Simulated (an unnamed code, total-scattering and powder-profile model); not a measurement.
**Zn₂GaNiSe₄: G(r) from the structure**

Space group I-42m (no. 121), a = 5.5643 Å, c = 11.1686 Å.

| site | atom | x | y | z |
| --- | --- | --- | --- | --- |
| 8i | Se | 0.7591 | 0.2409 | 0.1207 |
| 2b | Ga | 1/2 | 1/2 | 0 |
| 4d | Zn | 1/2 | 0 | 1/4 |
| 2a | Ni | 0 | 0 | 0 |

A made-up structure: cell and coordinates come from a PBEsol relaxation of a made-up starting structure.

Simulated PDF in the usual small-box form: Gaussian pair peaks weighted by bi bj/⟨b⟩² (atomic numbers for X-rays), the baseline −4πρ₀r, resolution damping and a Fourier cut at Qmax. Settings: X-ray weights (bi = Z), Uiso Se 0.0039, Ga 0.0047, Zn 0.0041, Ni 0.0043 Å², Qmax 27 Å⁻¹, Qdamp 0.06 Å⁻¹, Qbroad 0 Å⁻¹, δ₂ 2 Å², r up to 15.0 Å.

Q: Where are the maxima of G(r), and which pairs make the first ones?

| maximum (Å) | G (Å⁻²) | heaviest pairs near it |
| --- | --- | --- |
| 2.42 | 5.8 | Se–Zn 2.441 Å, 2 per Se on average; Se–Ga 2.444 Å, 1 per Se on average; Se–Ni 2.327 Å, 1 per Se on average |
| 3.95 | 8.8 | Se–Se 3.943 to 4.078 Å, 9 per Se on average; Ga–Zn 3.942 Å, 8 per Ga on average; Zn–Ni 3.942 Å, 4 per Zn on average |

Weights bi bj/⟨b⟩² an atom pair: Se–Se 1.14, Se–Ga 1.04, Se–Zn 1.00, Se–Ni 0.94, Ga–Ga 0.95, Ga–Zn 0.92, Ga–Ni 0.85, Zn–Zn 0.89, Zn–Ni 0.83, Ni–Ni 0.77.

Maxima of clear prominence from the shortest distance on, r in Å (G in Å⁻²): 2.42 (5.8), 3.95 (8.8), 4.61 (7.2), 5.57 (1.5), 6.07 (3.9), 6.82 (9.4), 7.24 (3.8), 7.87 (1.3), 8.24 (5.7), 8.81 (3.9), 9.94 (2.9), 10.43 (10.1), 11.40 (-2.1), 11.83 (4.0), 12.68 (2.8), 13.09 (0.4), 13.83 (2.1), 14.23 (8.4).

```
r (Å)  G (Å⁻²)
 0.90    -0.52
 1.10    -0.64
 1.20    -0.69
 1.40    -0.81
 1.50    -0.87
 1.70    -0.97
 1.80    -1.06
 2.00    -1.19
 2.20    -0.78
 2.30     1.78
 2.50     3.64
 2.60    -0.87
 2.80    -1.60
 3.00    -1.64
 3.10    -1.87
 3.30    -1.98
 3.40    -1.86
 3.60    -1.92
 3.70    -0.87
 3.90     7.76
 4.10     1.39
 4.20    -1.96
 4.40    -1.71
 4.50     2.67
 4.70     4.37
 4.80    -0.73
 5.00    -2.78
 5.20    -2.89
 5.30    -2.87
 5.50     0.35
 5.60     1.30
 5.80    -2.79
 6.00     2.28
 6.10     3.67
 6.30    -2.89
 6.40    -3.45
 6.60    -2.62
 6.70     2.69
 6.90     5.82
 7.10    -0.09
 7.20     3.40
 7.40    -1.66
 7.50    -3.67
 7.70    -2.98
 7.90     1.18
 8.00    -0.92
 8.20     5.12
 8.30     4.01
 8.50    -3.67
 8.60    -2.83
 8.80     3.87
 9.00    -0.66
 9.10    -0.29
 9.30    -3.51
 9.40    -4.30
 9.60    -2.36
 9.70    -1.93
 9.90     2.42
10.10    -2.04
10.20    -3.19
10.40     9.59
10.50     7.97
10.70     5.67
10.90    -3.61
11.00    -4.34
11.20    -3.15
11.30    -2.71
11.50    -3.15
11.60    -3.87
11.80     3.77
```

The run (unnamed code, cell relaxation, PBEsol, spin-polarised, Zn2GaNiSe4, 8 atoms, k-mesh 7×7×7, cutoff 420 eV) took 4.5 min on 4 threads of Arm Neoverse V1, shared host.

[Logs are printed without paths, hosts, clocks, repeated set-up lines and the standing remarks that a program may print on its own settings, such as how far it seeks lower states.]

[A formula made up here can match a known compound.]
